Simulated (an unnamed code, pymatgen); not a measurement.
## Simulating diffraction from ScMo

Aim: the powder lines of ScMo, from the structure by a short script. A made-up structure: cell and coordinates come from a PBEsol relaxation of a made-up starting structure.

Library: pymatgen 2026.9.24; kinematic powder X-ray diffraction, neutral independent atoms without anomalous dispersion, Lorentz-polarisation factor of an unpolarised beam without monochromator. For the neutron runs: kinematic powder neutron diffraction, constant wavelength, bound coherent scattering lengths of natural elements, Lorentz factor 1/(sin² θ cos θ), nuclear scattering alone.

## Run 1: X-rays of λ = 0.4138 Å

File run.py:

```python
from pymatgen.analysis.diffraction.xrd import XRDCalculator
from pymatgen.core import Lattice, Structure

s = Structure.from_spacegroup(
    "Pmma", Lattice.orthorhombic(4.54226, 2.81286, 5.65392),
    ["Mo", "Sc"],
    [[0.25, 0, 0.87965],
     [0.25, 0.5, 0.34752]], tol=1e-3)
print(s.composition.formula, "|", len(s), "sites | density %.3f g/cm^3" % s.density)
calc = XRDCalculator(wavelength=0.4138)
pat = calc.get_pattern(s, two_theta_range=(0, 20))
print("2theta      d       I   hkl x multiplicity")
for tt, d, i, hkls in zip(pat.x, pat.d_hkls, pat.y, pat.hkls):
    if i >= 0.1:
        print("%7.3f %7.4f %7.2f  " % (tt, d, i) + " ".join("(" + " ".join(map(str, h["hkl"])) + ")x%d" % h["multiplicity"] for h in hkls))
```

```console
$ python run.py
```

```text
Sc2 Mo2 | 4 sites | density 6.478 g/cm^3
2theta      d       I   hkl x multiplicity
  4.194  5.6539   40.47  (0 0 1)x2
  6.699  3.5411   12.41  (1 0 1)x4
  8.394  2.8270    0.36  (0 0 2)x2
  8.436  2.8129   10.94  (0 1 0)x2
  9.425  2.5184   54.81  (0 1 1)x4
  9.891  2.4001  100.00  (1 0 2)x4
 10.454  2.2711   44.64  (2 0 0)x2
 10.780  2.2025   86.62  (1 1 1)x8
 11.268  2.1075    7.58  (2 0 1)x4
 11.912  1.9940    1.29  (0 1 2)x4
 12.606  1.8846    0.57  (0 0 3)x2
 13.014  1.8258   15.46  (1 1 2)x8
 13.422  1.7705    0.17  (2 0 2)x4
 13.448  1.7670    6.49  (2 1 0)x4
 13.652  1.7407    8.40  (1 0 3)x4
 14.093  1.6866   34.85  (2 1 1)x8
 15.187  1.5657   16.43  (0 1 3)x4
 15.874  1.4984    1.07  (2 1 2)x8
 16.070  1.4802   19.10  (1 1 3)x8
 16.265  1.4626    1.32  (3 0 1)x4
 16.403  1.4503    0.60  (2 0 3)x4
 16.834  1.4135    9.39  (0 0 4)x2
 16.919  1.4064   10.77  (0 2 0)x2
 17.439  1.3648    2.25  (0 2 1)x4
 17.636  1.3496    0.22  (1 0 4)x4
 17.835  1.3347   17.60  (3 0 2)x4
 18.215  1.3071    1.97  (1 2 1)x8
 18.349  1.2976   17.58  (3 1 1)x8
 18.472  1.2891   17.82  (2 1 3)x8
 18.857  1.2630    3.43  (0 1 4)x4
 19.579  1.2168    1.97  (1 1 4)x8
 19.635  1.2134   25.95  (1 2 2)x8
 19.760  1.2058    4.89  (3 1 2)x8
 19.856  1.2000   11.19  (2 0 4)x4
 19.928  1.1957   12.84  (2 2 0)x4
```

Time and hardware: 1 s on 4 threads of Arm Neoverse V2, on a shared host, peak memory 0.16 GiB.

35 lines are printed; the strongest is 102 at 9.89° (d = 2.400 Å).

## Run 2: neutrons of λ = 1 Å

Contents of sample.cif:

```cif
data_sample
_cell_length_a 4.54226
_cell_length_b 2.81286
_cell_length_c 5.65392
_cell_angle_alpha 90.0000
_cell_angle_beta 90.0000
_cell_angle_gamma 90.0000
_space_group_name_H-M_alt 'Pmma'
_space_group_IT_number 51
loop_
_space_group_symop_operation_xyz
  'x,y,z'
  '-x,-y,-z'
  '-x+1/2,-y,z'
  'x+1/2,y,-z'
  'x+1/2,-y,-z'
  '-x+1/2,y,z'
  '-x,y,-z'
  'x,-y,z'
loop_
_atom_site_label
_atom_site_type_symbol
_atom_site_fract_x
_atom_site_fract_y
_atom_site_fract_z
_atom_site_occupancy
  Mo1 Mo 0.250000 0.000000 0.87965 1
  Sc1 Sc 0.250000 0.500000 0.34752 1
```

File run.py:

```python
from pymatgen.analysis.diffraction.neutron import NDCalculator
from pymatgen.io.cif import CifParser

s = CifParser("sample.cif", occupancy_tolerance=1.01).parse_structures(primitive=False)[0]
print(s.composition.formula, "|", len(s), "sites | density %.3f g/cm^3" % s.density)
calc = NDCalculator(wavelength=1, debye_waller_factors={"Mo": 1.36, "Sc": 1.54})
pat = calc.get_pattern(s, two_theta_range=(2, 45))
print("two_theta,d_spacing,intensity,reflections")
for tt, d, i, hkls in zip(pat.x, pat.d_hkls, pat.y, pat.hkls):
    if i < 0.1:
        continue
    print(f"{tt:.3f},{d:.4f},{i:.2f}," + " ".join("(" + " ".join(map(str, h["hkl"])) + ")x%d" % h["multiplicity"] for h in hkls))
```

```console
$ python run.py
```

```text
Sc2 Mo2 | 4 sites | density 6.478 g/cm^3
two_theta,d_spacing,intensity,reflections
10.147,5.6539,4.04,(0 0 1)x2
16.235,3.5411,19.11,(1 0 1)x4
20.375,2.8270,2.84,(0 0 2)x2
20.478,2.8129,6.08,(0 1 0)x2
22.903,2.5184,44.81,(0 1 1)x4
24.048,2.4001,94.10,(1 0 2)x4
25.436,2.2711,45.03,(2 0 0)x2
26.242,2.2025,100.00,(1 1 1)x8
27.449,2.1075,0.95,(2 0 1)x4
29.045,1.9940,3.82,(0 1 2)x4
30.770,1.8846,4.52,(0 0 3)x2
31.788,1.8258,6.81,(1 1 2)x8
32.807,1.7705,1.97,(2 0 2)x4
32.874,1.7670,4.15,(2 1 0)x4
33.385,1.7407,0.52,(1 0 3)x4
34.490,1.6866,35.79,(2 1 1)x8
37.247,1.5657,27.14,(0 1 3)x4
38.985,1.4984,3.83,(2 1 2)x8
39.484,1.4802,12.88,(1 1 3)x8
39.981,1.4626,2.47,(3 0 1)x4
40.333,1.4503,4.69,(2 0 3)x4
41.432,1.4135,10.49,(0 0 4)x2
41.649,1.4064,14.32,(0 2 0)x2
42.981,1.3648,0.31,(0 2 1)x4
43.489,1.3496,3.45,(1 0 4)x4
44.001,1.3347,23.07,(3 0 2)x4
44.980,1.3071,3.63,(1 2 1)x8
```

Run time: 1 s on 4 threads of Arm Neoverse V2, on a shared host, peak memory 0.16 GiB.

27 lines are printed; the strongest is 111 at 26.24° (d = 2.203 Å).

**Reading.** The cell of run 1 is orthorhombic, Pmma. In the true structure no condition holds for general hkl: the lattice is primitive. Further conditions: hk0: h=2n (conditions on zones mark glide planes, those on rows screw axes). Absences alone leave P2_1ma, Pm2a and Pmma; intensities must choose among them.

[Logs are printed without paths, hosts, clocks, repeated set-up lines and the standing remarks that a program may print on its own settings, such as how far it seeks lower states.]

[A formula made up here can match a known compound.]
